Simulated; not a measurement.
## What other settings do to the phonons of Ti2CO2 monolayer

Aim: a phonon run on Ti2CO2 monolayer at the usual settings, then tests of other inputs against it.

Program: an electronic-structure code. Level of theory: DFT LDA, scalar-relativistic, plane waves, PAW. Results are calculated unless marked as measured.

**1. Starting point**

The cell holds 5 atoms: 1 C, 2 Ti and 2 O. Cell: a = 2.977 Å, b = 2.977 Å, c = 32.600 Å, α = 90.0°, β = 90.0°, γ = 120.0°. Vacuum lies along c.

**2. Modes at Γ**

The cell comes from relaxations at this level that are not shown. The zone centre comes first: it holds the modes that light can see, as far as symmetry allows. The response to a homogeneous field gives the Born charges and the dielectric tensor.

Input file input.yaml:

```yaml
crystal:
  lattice:
    - [2.9765392907, 0.0, 0.0]
    - [-1.4882696454, 2.5777586411, 0.0]
    - [0.0, 0.0, 32.6]
  atoms:
    - { symbol: C, position: [0.0, 0.0, 0.3067484663] }
    - { symbol: Ti, position: [0.3333333333, 0.6666666667, 0.3462553649] }
    - { symbol: Ti, position: [0.6666666667, 0.3333333333, 0.2672415676] }
    - { symbol: O, position: [0.6666666667, 0.3333333333, 0.3735501064] }
    - { symbol: O, position: [0.3333333333, 0.6666666667, 0.2399468261] }
  periodic: [true, true, false]
kpoints:
  mp_grid: { grid: [18, 18, 1] }
hamiltonian:
  xc: lda
scf:
  occupations: { method: fixed }
output:
  eigenvalues: true
phonons:
  method: dfpt
  dielectric: true
```

Run with:

```
> dft run input.yaml --threads 4 --pin off --max-ram 14336MiB --backend cpu --events-out ev --progress --plain --runs-dir out
```

Numbers of over 12 decimals in the logs are rounded to 6 here.

Output:

```text
Warning: phonons.dielectric: true without phonons.rigid_motions: the static dielectric tensor ε⁰ will be withheld (ε∞, Z* and the rows of modes are given); for a crystal or a slab, whose only rigid motions are the translations, set phonons.rigid_motions: translations
Warning: crystal.symmetry: narrowed to the stabiliser of the run's FFT grids — unitary ops 12 → 6. A phonons.method: dfpt run fills in the rows of the dynamical matrix that it does not solve by its symmetry operations, which is exact only for operations that map its FFT grids onto themselves: filled in by any other, the frequencies could depend on the order in which like atoms are typed, or, by more than the grids' own error, on where the crystal sits among the grids' points. Excluded: 6 operations. The run can therefore solve more perturbations, solve them on more k-points, or both, and cost more. [rest of the remark cut]
Engine: dft, aarch64-unknown-linux-gnu
Pseudopotentials: kind: paw
Pseudopotential: C, paw, valence charge 4, recommended cutoff 420 eV (normal), C.paw
Pseudopotential: Ti, paw, valence charge 12, recommended cutoff 420 eV (normal), Ti.paw
Pseudopotential: O, paw, valence charge 6, recommended cutoff 420 eV (normal), O.paw
Functional definition: SPW92
  exchange = slater_x
  correlation = pw_c
Crystal: 5 atoms, lattice volume = 250.133 Å³
Basis set: ecut = 420 eV, 4753 PW (Γ), exchange–correlation on 40×40×450 points (8 copies of the dense FFT grid, shifted against one another)
Bands: 25, of which v1, the nominal top of the filled ones, is band 20 counted from 1 (19 counted from 0)
Symmetry: 12 space group operations
k-points: 91 of 324 (irreducible under 2 space group operations, time reversal used)
Non-local potential: C, projectors of the file, l = 0: 2, l = 1: 2, l = 2: 1
Non-local potential: Ti, projectors of the file, l = 0: 3, l = 1: 2, l = 2: 3, l = 3: 1
Non-local potential: O, projectors of the file, l = 0: 2, l = 1: 2, l = 2: 1
PAW form: soft (Blöchl's): semilocal exchange-correlation on the pseudo side does not see the compensation charge
PAW frozen core: C, regenerated for the run's functional, and the local potential with it (the file was generated under x = pbe(κ = 0.804, μ = 0.219515), c = pbe(β = 0.066725))
PAW frozen core: Ti, regenerated for the run's functional, and the local potential with it (the file was generated under x = pbe(κ = 0.804, μ = 0.219515), c = pbe(β = 0.066725))
PAW frozen core: O, regenerated for the run's functional, and the local potential with it (the file was generated under x = pbe(κ = 0.804, μ = 0.219515), c = pbe(β = 0.066725))
PAW one-centre angular grid: C, 110 points (default); XC on 64 Gauss nodes
PAW one-centre angular grid: Ti, 590 points (default); XC on 64 Gauss nodes
PAW one-centre angular grid: O, 110 points (default); XC on 64 Gauss nodes
Initial density: superposition of atomic densities (neutral atoms: chi_scale 0, normalization atom), corrected by the library's trained network
Initial wavefunctions: pseudopotential atomic-orbital guess
Functional: x = slater, c = lda
SCF iter   1: F=—  HF=-6259.664151 eV  |F-HF|=—  |Δ(HF+E_count)|=         —  Δρ=7.01e-3  dr2=1.16e-1  ethr=1.77e-3  ⟨swp⟩=6.9  Hψ=13026  notcnv=0  defer=228
preconditioner: auto → Resta (q_TF=auto, 2.010 Å⁻¹)  ε∞=2.7  [insulator: Δε(μ)=0.216 eV  Ē_g=8.761 eV  n_scr=20 (ndim 8)  ℏωp=11.5 eV  f_vac=0.778  ε∞_Penn≈2.7  vacuum switching on, ρ_ref=5.6e-3 e/Å³]
SCF iter   2: F=—  HF=-6259.651005 eV  |F-HF|=—  |Δ(HF+E_count)|=   1.31e-2  Δρ=5.54e-3  dr2=8.66e-2  ethr=2.91e-4  ⟨swp⟩=3.2  Hψ=5200  notcnv=0  defer=268
SCF iter   3: F=—  HF=-6259.637114 eV  |F-HF|=—  |Δ(HF+E_count)|=   1.39e-2  Δρ=1.65e-3  dr2=6.93e-3  ethr=2.16e-4  ⟨swp⟩=2.6  Hψ=3784  notcnv=0  defer=270
SCF iter   4: F=—  HF=-6259.636232 eV  |F-HF|=—  |Δ(HF+E_count)|=   8.82e-4  Δρ=4.27e-4  dr2=5.18e-4  ethr=1.73e-5  ⟨swp⟩=3.6  Hψ=5226  notcnv=0  defer=272
SCF iter   5: F=—  HF=-6259.636374 eV  |F-HF|=—  |Δ(HF+E_count)|=   1.42e-4  Δρ=2.09e-4  dr2=1.39e-4  ethr=1.29e-6  ⟨swp⟩=3.7  Hψ=5469  notcnv=0  defer=272
SCF iter   6: F=—  HF=-6259.636374 eV  |F-HF|=—  |Δ(HF+E_count)|=   1.37e-7  Δρ=1.13e-4  dr2=6.23e-5  ethr=3.47e-7  ⟨swp⟩=3.2  Hψ=4484  notcnv=0  defer=269
SCF iter   7: F=—  HF=-6259.636371 eV  |F-HF|=—  |Δ(HF+E_count)|=   3.69e-6  Δρ=2.86e-5  dr2=3.51e-6  ethr=1.56e-7  ⟨swp⟩=2.4  Hψ=3279  notcnv=0  defer=265
SCF iter   8: F=—  HF=-6259.636372 eV  |F-HF|=—  |Δ(HF+E_count)|=   1.55e-6  Δρ=7.88e-6  dr2=2.35e-7  ethr=8.78e-9  ⟨swp⟩=3.4  Hψ=4309  notcnv=0  defer=258
SCF iter   9: F=—  HF=-6259.636373 eV  |F-HF|=—  |Δ(HF+E_count)|=   3.07e-7  Δρ=1.75e-6  dr2=5.70e-9  ethr=5.88e-10  ⟨swp⟩=3.5  Hψ=4632  notcnv=0  defer=256
SCF iter  10: F=—  HF=-6259.636373 eV  |F-HF|=—  |Δ(HF+E_count)|=   5.27e-9  Δρ=2.66e-7  dr2=1.21e-10  ethr=1.42e-11  ⟨swp⟩=3.2  Hψ=4863  notcnv=0  defer=255
SCF iter  11: F=-6259.636373 eV  HF=-6259.636373 eV  |F-HF|=4.00e-11  |Δ(HF+E_count)|=  7.09e-11  Δρ=5.53e-8  dr2=3.82e-12  ethr=1.00e-12  ⟨swp⟩=23.9  Hψ=20833  notcnv=0
SCF 1 converged in 11 iterations: F = -6259.636373 eV  dr2 = 3.82e-12
  greatest PAW one-centre occupation: 0.999 electrons in one spin orbital (limit 2), on the Ti atom at site 2 (counted from 0), in its partial waves of l = 0
DFPT response loops at Γ: preconditioner auto → none (the input reference at scf.mixing.eps_inf says where Resta's filter doesn't serve); β = 0.50; Broyden in place of MSR1
── the response to a field inside a basis, on 20×20×1 k-points: an SCF that follows is theirs, and a resumed run solves both again ──
Bands: 21, of which v1, the nominal top of the filled ones, is band 20 counted from 1 (19 counted from 0)
k-points: 110
Initial density: handed on by an earlier stage of this run
Initial wavefunctions: pseudopotential atomic-orbital guess (no wavefunctions were taken with the density)
Eigensolver: Dense (110 Hₖ)
SCF iter   1: F=—  HF=-6259.631919 eV  |F-HF|=—  |Δ(HF+E_count)|=         —  Δρ=1.96e-4  dr2=2.31e-5  ethr=1.00e-1
preconditioner: auto → Resta (q_TF=auto, 2.010 Å⁻¹)  ε∞=3.2  [insulator: Δε(μ)=0.292 eV  Ē_g=7.736 eV  n_scr=20 (ndim 8)  ℏωp=11.5 eV  f_vac=0.777  ε∞_Penn≈3.2  vacuum switching on, ρ_ref=4.3e-3 e/Å³]
SCF iter   2: F=—  HF=-6259.631912 eV  |F-HF|=—  |Δ(HF+E_count)|=   6.62e-6  Δρ=8.93e-5  dr2=1.57e-5  ethr=5.77e-8
SCF iter   3: F=—  HF=-6259.631911 eV  |F-HF|=—  |Δ(HF+E_count)|=   1.34e-6  Δρ=6.92e-5  dr2=7.82e-6  ethr=3.94e-8
SCF iter   4: F=—  HF=-6259.631909 eV  |F-HF|=—  |Δ(HF+E_count)|=   1.47e-6  Δρ=8.71e-6  dr2=2.28e-7  ethr=1.95e-8
SCF iter   5: F=-6259.631909 eV  HF=-6259.631909 eV  |F-HF|=7.96e-8  |Δ(HF+E_count)|=   2.62e-8  Δρ=5.50e-6  dr2=9.86e-8  ethr=5.70e-10
SCF 1 converged in 5 iterations: F = -6259.631909 eV  dr2 = 9.86e-8
  greatest PAW one-centre occupation: 0.999 electrons in one spin orbital (limit 2), on the Ti atom at site 1 (counted from 0), in its partial waves of l = 0
DFPT response loops at Γ: mixed as the last ones told, above
SCF converged after 11 iterations
Free energy (F): -6259.636373 eV
Harris-Foulkes:  -6259.636373 eV  (|F-HF|=4.00e-11)
Internal energy: -6259.636373 eV  (E = F + TS)
E sigma→0 (E₀):  -6259.636373 eV
Fermi energy:    -5.994550 eV
--- Per-component energies (eV) ---
  E_band       = -1039.544033
  E_kinetic    = 987.551995
  E_local      = -120947.146953  (includes V_loc(G=0)·N_el)
  E_nonlocal   = 143.624270
  E_hartree    = 59844.488926
  E_xc         = -389.798054
  E_vxc        = -493.996322  (∫ρ·V_xc dr)
  E_paw        = -2380.167359  (= ΣΔE_a)
  E_vpaw       = -418.560218  (= ΣTr[D̂ρ^β])
  E_aug_tail   = 0.005294  (compensation charges beyond the density's cutoff)
  E_ewald      = 56480.896933
  E_core_change = 0.908576  (= ΣΔE_core)
  E_smearing   = -0.000000  (= −TS)
  E_closure    = 0.000000  (closes the sum)
  Σ components = -6259.636373   (vs F -6259.636373, Δ=0.00e0)
--- Band table (eV; the first three rows and the last of 91) ---
  k-point 0: bands = [... 16 lower, -10.7905, -7.1966, -5.9945, -5.9945, -5.3965, -5.3965, -4.5239, -4.5239, ... 1 higher]
  k-point 1: bands = [... 16 lower, -10.6895, -7.1289, -6.4358, -6.2941, -5.2036, -5.0953, -4.6417, -4.5127, ... 1 higher]
  k-point 2: bands = [... 16 lower, -10.4734, -7.2033, -7.0030, -6.7304, -5.2265, -4.7500, -4.5173, -4.3762, ... 1 higher]
  k-point 90: bands = [... 16 lower, -10.2521, -9.0437, -8.8255, -8.5273, -5.0311, -4.2895, -4.1413, -3.6466, ... 1 higher]
--- Phonons (Γ-DFPT): 10 representative perturbations + reference, on 91 of 324 k-points (Σ response iterations 53) ---
  ASR residual: 6.294e-5 → 0.000e0 eV/Å²; symmetrization residual: 8.555e-6 eV/Å²
  The last average, over the group as it would stand without the narrowing to the FFT grids, took up to 1.438e-6 eV/Å² of the zone centre's force constants
  ASR residual per site (eV/Å²): 6.08e-5 2.79e-5 2.60e-5 6.29e-5 6.09e-5
  Γ frequencies (cm⁻¹): 0.00 0.00 0.00 142.70 142.70 277.57 277.57 295.96 446.96 446.96 540.05 540.05 601.56 612.20 782.05
  ε∞ (high-frequency dielectric tensor):
        5.311202     0.000000     0.000000
        0.000000     5.311202     0.000000
        0.000000     0.000000     1.164743
  α∞ (the layer's polarisability for a field applied outside it; Å, Gaussian; ε∞ is over the cell's 32.600 Å):
       11.184230     0.000000     0.000000
        0.000000    11.184230     0.000000
        0.000000     0.000000     0.427381
  ε⁰ (static dielectric tensor): not given — the deck does not say what the cell's rigid motions are, and on a molecule in a box or a wire the rigid rotations would enter the sum over the modes at Γ. For a crystal or a slab, whose only rigid motions are the translations, set phonons.rigid_motions: translations.
  Born effective charges Z* (e; rows j = field, columns β = displacement):
    site 0:
        -5.79528   -0.00000    0.00000
        -0.00000   -5.79528    0.00000
        -0.00000   -0.00000   -0.23664
    site 1:
         7.00860    0.00000    0.00000
         0.00000    7.00860    0.00000
         0.00000    0.00000    0.44160
    site 2:
         7.00860    0.00000    0.00000
         0.00000    7.00860    0.00000
         0.00000    0.00000    0.44160
    site 3:
        -4.11096   -0.00000   -0.00000
        -0.00000   -4.11096   -0.00000
        -0.00000   -0.00000   -0.32327
    site 4:
        -4.11096   -0.00000   -0.00000
        -0.00000   -4.11096   -0.00000
        -0.00000   -0.00000   -0.32327
  Z* charge neutrality: 3.245e-3 e pre-enforcement
  solved inside a basis spanned on kpoints, on 20×20×1 k-points transformed towards the longest dipole: ε∞ is read to err by 2.6e-2, Z* by 2.6e-2 e (field_mesh: kpoints solves on kpoints); Z* is corrected for what the basis lacks
  optical modes at Γ without the LO–TO term, one row a degenerate level:
      ω (cm⁻¹)  modes    IR ((D/Å)²/amu)
        142.70      2             0.0000
        277.57      2           307.8703
        295.96      1             0.0000
        446.96      2             0.0000
        540.05      2            13.3308
        601.56      1             0.4338
        612.20      1             0.0000
        782.05      1             0.1631
```

Elapsed: 5.5 min, on 4 threads of Arm Neoverse V1, shared host; peak memory 2.6 GiB.

The column dr2 measures how far the density is from self-consistency, as an energy; F and HF (Harris–Foulkes) agree once it is small.

This run has no spin polarisation, although Ti can carry a moment.

Numbers from this step:

```
gap on the k-mesh                                       : 0.2652 eV
sum-rule residual before enforcement                    : 6.29e-5 eV/Å²
miss of the charge sum rule                             : 0.003245 e
estimated error of the dielectric tensor                : 0.02559
estimated error of the Born charges                     : 0.02630 e
point group                                             : -3m
area per atom                                           : 1.535 Å²
highest optical mode at the zone centre (no LO-TO term) : 782.0 cm⁻¹
lowest optical zone-centre mode                         : 142.7 cm⁻¹
largest Born charge (third of the trace)                : 4.820 e
```

Without the LO-TO term. Patterns of degenerate modes are one choice out of their space. Modes at Γ, with each element's share of the kinetic energy:

```
mode  frequency (cm⁻¹)  symmetry  C %  Ti %  O %
   1               0.0  acoustic    9    69   23
   2               0.0  acoustic    9    69   23
   3               0.0  acoustic    9    69   23
   4             142.7        Eg    0    88   12
   5             142.7        Eg    0    88   12
   6             277.6        Eu   23    31   46
   7             277.6        Eu   23    31   46
   8             296.0       A1g    0    67   33
   9             447.0        Eg    0    12   88
  10             447.0        Eg    0    12   88
  11             540.0        Eu   69     0   31
  12             540.0        Eu   69     0   31
  13             601.6       A2u    1    23   77
  14             612.2       A1g    0    33   67
  15             782.0       A2u   91     9    0
```

Displacements in mode 5 (142.7 cm⁻¹), the largest set to 1:
```
C1   0.00  0.00  0.00
Ti2 -0.15 -1.00  0.00
Ti3  0.15  1.00  0.00
O4  -0.10 -0.65  0.00
O5   0.10  0.65  0.00
```

Displacements in mode 12 (540.0 cm⁻¹), the largest set to 1:
```
C1   0.85  1.00  0.00
Ti2  0.01  0.01  0.00
Ti3  0.01  0.01  0.00
O4  -0.35 -0.41  0.00
O5  -0.35 -0.41  0.00
```

Before it was imposed, the acoustic sum rule was missed by 6.3e-5 eV/Å² and the charge sum rule by 0.0032 e. Small misses are needed for a sound result but don't prove that mesh and cutoff are converged. The lowest optical mode is real, 143 cm⁻¹.

[end of part 1 of 2]

[Logs are printed without paths, hosts, clocks, repeated set-up lines and the standing remarks that a program may print on its own settings, such as how far it seeks lower states.]

[Hosts, paths, dates, database ids (printed as entryN), source tags and the programs' standing remarks are cut or masked in the printed files.]
